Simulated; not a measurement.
# SrSnO3 (001), SrO faces on SrIrO3(001): work function and capacitance, part 4 of 5

Wanted: Δφ, ε and EOT of SrSnO3 (001), SrO faces on SrIrO3(001).

Plane-wave DFT, PBE-D3(BJ), built-in PAW.

So far, work function, upper face (eV): step 2 (the bare metal) 5.96; step 3 (22 atoms, units 1) 2.89; step 6 (27 atoms, units 2) 2.96.

## Step 8: Single point, 27 atoms, units 2, field -0.1 V/Å

Contents of input.yaml:

```yaml
crystal:
  lattice:
    - [4.03, 0.0, 0.0]
    - [0.0, 4.03, 0.0]
    - [0.0, 0.0, 37.7928623666]
  atoms:
    - { symbol: Sr, position: [0.0, 0.0, 0.2381402052] }
    - { symbol: O, position: [0.5, 0.5, 0.2381402052] }
    - { symbol: Ir, position: [0.5, 0.5, 0.2895671772] }
    - { symbol: O, position: [0.0, 0.5, 0.2895671772] }
    - { symbol: O, position: [0.5, 0.0, 0.2895671772] }
    - { symbol: Sr, position: [0.0, 0.0, 0.3425183274] }
    - { symbol: O, position: [0.5, 0.5, 0.3427210898] }
    - { symbol: Ir, position: [0.5, 0.5, 0.3941209743] }
    - { symbol: O, position: [0.0, 0.5, 0.3956036698] }
    - { symbol: O, position: [0.5, 0.0, 0.3956036698] }
    - { symbol: Sr, position: [0.0, 0.0, 0.445791475] }
    - { symbol: O, position: [0.5, 0.5, 0.4460437353] }
    - { symbol: Ir, position: [0.5, 0.5, 0.4982148083] }
    - { symbol: O, position: [0.0, 0.5, 0.500394428] }
    - { symbol: O, position: [0.5, 0.0, 0.500394428] }
    - { symbol: Sr, position: [0.0, 0.0, 0.5496519454] }
    - { symbol: O, position: [0.5, 0.5, 0.5508018729] }
    - { symbol: Sn, position: [0.5, 0.5, 0.6054464059] }
    - { symbol: O, position: [0.0, 0.5, 0.6051981361] }
    - { symbol: O, position: [0.5, 0.0, 0.6051981361] }
    - { symbol: Sr, position: [0.0, 0.0, 0.6583649189] }
    - { symbol: O, position: [0.5, 0.5, 0.6597268166] }
    - { symbol: Sn, position: [0.5, 0.5, 0.7148688706] }
    - { symbol: O, position: [0.0, 0.5, 0.7131459945] }
    - { symbol: O, position: [0.5, 0.0, 0.7131459945] }
    - { symbol: Sr, position: [0.0, 0.0, 0.7618101001] }
    - { symbol: O, position: [0.5, 0.5, 0.7692959142] }
kpoints:
  mp_grid: { grid: [8, 8, 1] }
hamiltonian:
  xc: pbe
  dispersion: d3bj
scf:
  occupations: { method: fermi_dirac, width: 0.1 }
  convergence: { dr2_threshold: 1.0e-10 }
efield:
  axis: 3
  dipole_correction: true
  ramp_position: 0.97
  ramp_width: 0.06
  amplitude: -0.1
output:
  write_potential: true
  write_density: true
  volumetric_format: npy
```

Command:

```bash
dft run input.yaml --threads 4 --pin off --max-ram 12288MiB --backend cpu --events-out ev --progress --plain --runs-dir out
```

Numbers of over 12 decimals in the logs are rounded to 6 here.

Output:

```text
[...]
Crystal: 27 atoms, lattice volume = 613.790 Å³
Basis set: ecut = 420 eV, 12039 PW (Γ)
Bands: 145, of which v1, the nominal top of the filled ones, is band 118 counted from 1 (117 counted from 0)
Symmetry: 8 space group operations
[...]
k-points: 15 of 64
[...]
k-point 0: bands = [... 114 lower, 4.3488, 5.2837, 5.2837, 5.7245, 5.7826, 5.8049, 5.9876, 5.9876, ... 23 higher]
  k-point 1: bands = [... 114 lower, 4.4299, 5.2523, 5.2696, 5.9314, 5.9764, 6.1348, 6.2799, 6.3018, ... 23 higher]
  k-point 2: bands = [... 114 lower, 5.0002, 5.2470, 5.4251, 5.9529, 5.9807, 6.3052, 6.6283, 6.7028, ... 23 higher]
  k-point 14: bands = [... 114 lower, 6.3772, 6.4916, 6.5889, 6.6253, 6.6253, 8.3022, 9.3324, 9.3324, ... 23 higher]
[key lines of the parts left out:]
SCF converged after 34 iterations
Free energy (F): -78213.110621 eV
Fermi energy:    6.151247 eV
Dipole field:    D = -0.095794 V/Å  (p = -0.324935 e·Å, saw-weighted, corrected)
```

Run time: 2.9 min. Hardware: 4 threads of Arm Neoverse V1, shared host; peak memory 2.7 GiB; 12 min of CPU time.

The dipole is -0.325 e·Å.

## Step 9: Film on the metal, relaxed, 32 atoms, units 3

System of this step: 3 units of SrSnO3 (001), SrO faces on SrIrO3(001). The cell holds 32 atoms: 7 Sr, 19 O, 3 Ir and 3 Sn. Its edges and angles: a = 4.030 Å, b = 4.030 Å, c = 41.823 Å, α = 90.0°, β = 90.0°, γ = 90.0°. Regions: metal, 15 atoms (3 Sr, 9 O and 3 Ir); film, 17 atoms (4 Sr, 10 O and 3 Sn). Vacuum lies along c.

The next thickness, treated alike, to see whether the work function has settled and what the added layers screen.

Contents of input.yaml:

```yaml
crystal:
  lattice:
    - [4.03, 0.0, 0.0]
    - [0.0, 4.03, 0.0]
    - [0.0, 0.0, 41.8228623666]
  atoms:
    - { symbol: Sr, position: [0.0, 0.0, 0.2151933055] }
    - { symbol: O, position: [0.5, 0.5, 0.2151933055] }
    - { symbol: Ir, position: [0.5, 0.5, 0.2616648372] }
    - { symbol: O, position: [0.0, 0.5, 0.2616648372] }
    - { symbol: O, position: [0.5, 0.0, 0.2616648372] }
    - { symbol: Sr, position: [0.0, 0.0, 0.3081363689] }
    - { symbol: O, position: [0.5, 0.5, 0.3081363689] }
    - { symbol: Ir, position: [0.5, 0.5, 0.3546079006] }
    - { symbol: O, position: [0.0, 0.5, 0.3546079006] }
    - { symbol: O, position: [0.5, 0.0, 0.3546079006] }
    - { symbol: Sr, position: [0.0, 0.0, 0.4010794323] }
    - { symbol: O, position: [0.5, 0.5, 0.4010794323] }
    - { symbol: Ir, position: [0.5, 0.5, 0.4475509639] }
    - { symbol: O, position: [0.0, 0.5, 0.4475509639] }
    - { symbol: O, position: [0.5, 0.0, 0.4475509639] }
    - { symbol: Sr, position: [0.0, 0.0, 0.495730354] }
    - { symbol: O, position: [0.5, 0.5, 0.495730354] }
    - { symbol: Sn, position: [0.5, 0.5, 0.5439097441] }
    - { symbol: O, position: [0.0, 0.5, 0.5439097441] }
    - { symbol: O, position: [0.5, 0.0, 0.5439097441] }
    - { symbol: Sr, position: [0.0, 0.0, 0.5920891342] }
    - { symbol: O, position: [0.5, 0.5, 0.5920891342] }
    - { symbol: Sn, position: [0.5, 0.5, 0.6402685242] }
    - { symbol: O, position: [0.0, 0.5, 0.6402685242] }
    - { symbol: O, position: [0.5, 0.0, 0.6402685242] }
    - { symbol: Sr, position: [0.0, 0.0, 0.6884479143] }
    - { symbol: O, position: [0.5, 0.5, 0.6884479143] }
    - { symbol: Sn, position: [0.5, 0.5, 0.7366273044] }
    - { symbol: O, position: [0.0, 0.5, 0.7366273044] }
    - { symbol: O, position: [0.5, 0.0, 0.7366273044] }
    - { symbol: Sr, position: [0.0, 0.0, 0.7848066945] }
    - { symbol: O, position: [0.5, 0.5, 0.7848066945] }
kpoints:
  mp_grid: { grid: [8, 8, 1] }
hamiltonian:
  xc: pbe
  dispersion: d3bj
scf:
  occupations: { method: fermi_dirac, width: 0.1 }
  convergence: { dr2_threshold: 1.0e-09 }
efield:
  axis: 3
  dipole_correction: true
  ramp_position: 0.97
  ramp_width: 0.06
relax:
  f_tol: 0.01
  max_steps: 90
  constraints: [{ sites: [0, 1, 2, 3, 4] }]
output:
  write_potential: true
  write_density: true
  volumetric_format: npy
```

Output:

```text
[...]
Crystal: 32 atoms, lattice volume = 679.241 Å³
Basis set: ecut = 420 eV, 13307 PW (Γ), exchange–correlation on 54×54×576 points (8 copies of the dense FFT grid, shifted against one another)
Bands: 171, of which v1, the nominal top of the filled ones, is band 139 counted from 1 (138 counted from 0)
Symmetry: 8 space group operations
[...]
- { symbol: Sr, position: [9.905037574027697e-18, 0.0, 0.693360] }
    - { symbol: O, position: [0.5, 0.5, 0.694501] }
    - { symbol: Sn, position: [0.5, 0.5, 0.744321] }
    - { symbol: O, position: [1.2419071903678124e-17, 0.5, 0.742787] }
    - { symbol: O, position: [0.5, 0.0, 0.742787] }
    - { symbol: Sr, position: [3.957075024719068e-18, 0.0, 0.786769] }
    - { symbol: O, position: [0.5, 0.5, 0.793512] }
[key lines of the parts left out:]
SCF converged after 15 iterations
Free energy (F): -89488.306104 eV
Fermi energy:    6.557472 eV
Dipole field:    D = -0.033579 V/Å  (p = -0.126046 e·Å, saw-weighted, corrected)
Work function:   Φ+ = 2.9668 eV   Φ− = 1.5621 eV
```

Elapsed: 13 min, on 4 threads; peak memory 3 GiB; 53 min of CPU time.

Step by step:

| step | energy less that of the first step (eV) | largest force component (eV/Å) |
| --- | --- | --- |
| 1 | 0.0000 | 1.8082 |
| 2 | -0.2871 | 0.6852 |
| 3 | -0.3294 | 0.4323 |
| 4 | -0.3607 | 0.0849 |
| 5 | -0.3628 | 0.0627 |
| 6 | -0.3640 | 0.0605 |
| 7 | -0.3664 | 0.0324 |
| 8 | -0.3665 | 0.0058 |

The run keeps the 8 symmetry operations that it works with, so distortions that break them were not tested.

The atoms that moved most (Å):

| atom | dx | dy | dz | length |
| --- | --- | --- | --- | --- |
| O32 | 0.000 | 0.000 | 0.364 | 0.364 |
| Sn28 | 0.000 | 0.000 | 0.322 | 0.322 |
| O29 | 0.000 | 0.000 | 0.258 | 0.258 |
| O30 | 0.000 | 0.000 | 0.258 | 0.258 |
| O27 | 0.000 | 0.000 | 0.253 | 0.253 |
| Sn23 | 0.000 | 0.000 | 0.214 | 0.214 |
| Sr26 | 0.000 | 0.000 | 0.205 | 0.205 |
| O24 | 0.000 | 0.000 | 0.203 | 0.203 |

Running mean over 3.887 and then 4.03 Å of the planar mean; the ramp of the sawtooth is left out. Table of electron's electrostatic potential energy less the Fermi level by z:

z (Å), electron's electrostatic potential energy less the Fermi level (eV) and a bar from the least value:
```
        4       1.52 ##########################
        5       1.25 #########################
        6       0.18 #######################
        7      -1.33 ###################
        8      -3.61 ############
        9      -5.80 #######
       10      -7.18 ###
       11      -8.08 
       12      -8.21 
       13      -8.22 
       14      -8.23 
       15      -8.23 
       16      -8.23 
       17      -8.18 
       18      -8.11 
       19      -7.92 #
       20      -7.41 ##
       21      -6.78 ####
       22      -6.24 #####
       23      -5.87 ######
       24      -5.84 ######
       25      -5.91 ######
       26      -5.92 ######
       27      -5.92 ######
       28      -5.91 ######
       29      -6.01 ######
       30      -6.10 ######
       31      -6.01 ######
       32      -5.37 ########
       33      -4.12 ###########
       34      -2.05 #################
       35       0.09 ######################
       36       1.68 ###########################
       37       2.74 #############################
       38       2.94 ##############################
```

The relaxation took 8 steps and lowered the energy by 0.37 eV; the largest force on the free atoms ends at 0.0058 eV/Å.

By hand: a sheet of dipoles makes a step −p/(ε₀A) in the electron's potential. With e/ε₀ = 180.95 V·Å, p = -0.1260 e·Å and A = 16.24 Å², that is −180.95 × (-0.1260) / 16.24 = +1.404 eV, and the two vacuum levels of the run differ by +1.405 eV.

The work function is now 2.97 eV, -2.99 eV from the bare metal.

## Step 10: Single point, 32 atoms, units 3, field 0.1 V/Å

Contents of input.yaml:

```yaml
crystal:
  lattice:
    - [4.03, 0.0, 0.0]
    - [0.0, 4.03, 0.0]
    - [0.0, 0.0, 41.8228623666]
  atoms:
    - { symbol: Sr, position: [0.0, 0.0, 0.2151933055] }
    - { symbol: O, position: [0.5, 0.5, 0.2151933055] }
    - { symbol: Ir, position: [0.5, 0.5, 0.2616648372] }
    - { symbol: O, position: [0.0, 0.5, 0.2616648372] }
    - { symbol: O, position: [0.5, 0.0, 0.2616648372] }
    - { symbol: Sr, position: [0.0, 0.0, 0.30951612] }
    - { symbol: O, position: [0.5, 0.5, 0.3097127465] }
    - { symbol: Ir, position: [0.5, 0.5, 0.3561679015] }
    - { symbol: O, position: [0.0, 0.5, 0.3575160197] }
    - { symbol: O, position: [0.5, 0.0, 0.3575160197] }
    - { symbol: Sr, position: [0.0, 0.0, 0.4028825321] }
    - { symbol: O, position: [0.5, 0.5, 0.4030886852] }
    - { symbol: Ir, position: [0.5, 0.5, 0.4502365359] }
    - { symbol: O, position: [0.0, 0.5, 0.4522487189] }
    - { symbol: O, position: [0.5, 0.0, 0.4522487189] }
    - { symbol: Sr, position: [0.0, 0.0, 0.4968826864] }
    - { symbol: O, position: [0.5, 0.5, 0.4977524431] }
    - { symbol: Sn, position: [0.5, 0.5, 0.5470776894] }
    - { symbol: O, position: [0.0, 0.5, 0.5470402921] }
    - { symbol: O, position: [0.5, 0.0, 0.5470402921] }
    - { symbol: Sr, position: [0.0, 0.0, 0.5959008697] }
    - { symbol: O, position: [0.5, 0.5, 0.5961407738] }
    - { symbol: Sn, position: [0.5, 0.5, 0.6453801409] }
    - { symbol: O, position: [0.0, 0.5, 0.6451232294] }
    - { symbol: O, position: [0.5, 0.0, 0.6451232294] }
    - { symbol: Sr, position: [0.0, 0.0, 0.6933603756] }
    - { symbol: O, position: [0.5, 0.5, 0.694501273] }
    - { symbol: Sn, position: [0.5, 0.5, 0.7443210582] }
    - { symbol: O, position: [0.0, 0.5, 0.7427866157] }
    - { symbol: O, position: [0.5, 0.0, 0.7427866157] }
    - { symbol: Sr, position: [0.0, 0.0, 0.786769229] }
    - { symbol: O, position: [0.5, 0.5, 0.7935123553] }
kpoints:
  mp_grid: { grid: [8, 8, 1] }
hamiltonian:
  xc: pbe
  dispersion: d3bj
scf:
  occupations: { method: fermi_dirac, width: 0.1 }
  convergence: { dr2_threshold: 1.0e-10 }
efield:
  axis: 3
  dipole_correction: true
  ramp_position: 0.97
  ramp_width: 0.06
  amplitude: 0.1
output:
  write_potential: true
  write_density: true
  volumetric_format: npy
```

Output:

```text
[...]
Crystal: 32 atoms, lattice volume = 679.241 Å³
Basis set: ecut = 420 eV, 13307 PW (Γ)
Bands: 171, of which v1, the nominal top of the filled ones, is band 139 counted from 1 (138 counted from 0)
Symmetry: 8 space group operations
[...]
k-points: 15 of 64
[...]
k-point 0: bands = [... 135 lower, 5.0451, 5.5440, 5.5440, 5.9767, 6.0339, 6.0561, 6.2415, 6.2415, ... 28 higher]
  k-point 1: bands = [... 135 lower, 4.9788, 5.5127, 5.5297, 6.1842, 6.2302, 6.3788, 6.5287, 6.5540, ... 28 higher]
  k-point 2: bands = [... 135 lower, 5.2569, 5.5062, 5.6841, 6.2064, 6.2342, 6.5555, 6.8723, 6.9535, ... 28 higher]
  k-point 14: bands = [... 135 lower, 6.6301, 6.7447, 6.8417, 6.8783, 6.8783, 8.5591, 9.5817, 9.5817, ... 28 higher]
[key lines of the parts left out:]
SCF converged after 36 iterations
Free energy (F): -89488.304720 eV
Fermi energy:    6.403238 eV
Dipole field:    D = 0.030345 V/Å  (p = 0.113908 e·Å, saw-weighted, corrected)
```

Run time: 3.9 min. Hardware: 4 threads; peak memory 3.4 GiB; 15 min of CPU time.

The dipole is 0.114 e·Å.

## Step 11: Single point, 32 atoms, units 3, field -0.1 V/Å

Edit input.yaml of step 10 so:

```diff
@@ -51,3 +51,3 @@
   ramp_width: 0.06
-  amplitude: 0.1
+  amplitude: -0.1
 output:
```

Output:

```text
[...]
Crystal: 32 atoms, lattice volume = 679.241 Å³
Basis set: ecut = 420 eV, 13307 PW (Γ)
Bands: 171, of which v1, the nominal top of the filled ones, is band 139 counted from 1 (138 counted from 0)
Symmetry: 8 space group operations
[...]
k-points: 15 of 64
[...]
k-point 0: bands = [... 135 lower, 4.8798, 5.8151, 5.8151, 6.2564, 6.3144, 6.3387, 6.5188, 6.5188, ... 28 higher]
  k-point 1: bands = [... 135 lower, 4.9598, 5.7831, 5.8009, 6.4620, 6.5077, 6.6660, 6.8116, 6.8347, ... 28 higher]
  k-point 2: bands = [... 135 lower, 5.5321, 5.7782, 5.9563, 6.4840, 6.5115, 6.8374, 7.1608, 7.2351, ... 28 higher]
  k-point 14: bands = [... 135 lower, 6.9094, 7.0237, 7.1209, 7.1565, 7.1565, 8.8307, 9.8637, 9.8637, ... 28 higher]
[key lines of the parts left out:]
SCF converged after 32 iterations
Free energy (F): -89488.329389 eV
Fermi energy:    6.682560 eV
Dipole field:    D = -0.095009 V/Å  (p = -0.356636 e·Å, saw-weighted, corrected)
```

The job ended after 3.7 min (4 threads; peak memory 3.4 GiB).

The dipole is -0.357 e·Å.

## Step 12: Work function against thickness

This step: plane-wave DFT, PBE-D3(BJ), built-in PAW; work function against the film's thickness.

The runs are now put side by side.

Work function, upper face against units of the film:

| units of the film | work function, upper face (eV) |
| --- | --- |
| 0.00 | 5.96 |
| 1.00 | 2.89 |
| 2.00 | 2.96 |
| 3.00 | 2.97 |

Dipole along the normal against units of the film:

| units of the film | dipole along the normal (e·Å) |
| --- | --- |
| 0.00 | -0.402 |
| 1.00 | -0.119 |
| 2.00 | -0.125 |
| 3.00 | -0.126 |

[end of part 4 of 5]

[Logs are printed without paths, hosts, clocks, repeated set-up lines and the standing remarks that a program may print on its own settings, such as how far it seeks lower states.]

[Hosts, paths, dates, database ids (printed as entryN), source tags and the programs' standing remarks are cut or masked in the printed files.]

[Maps of the electrostatic potential energy from the program leave out the sawtooth potential of an applied field or a dipole correction, so their vacuum need not be flat; planar profiles and work functions include it.]
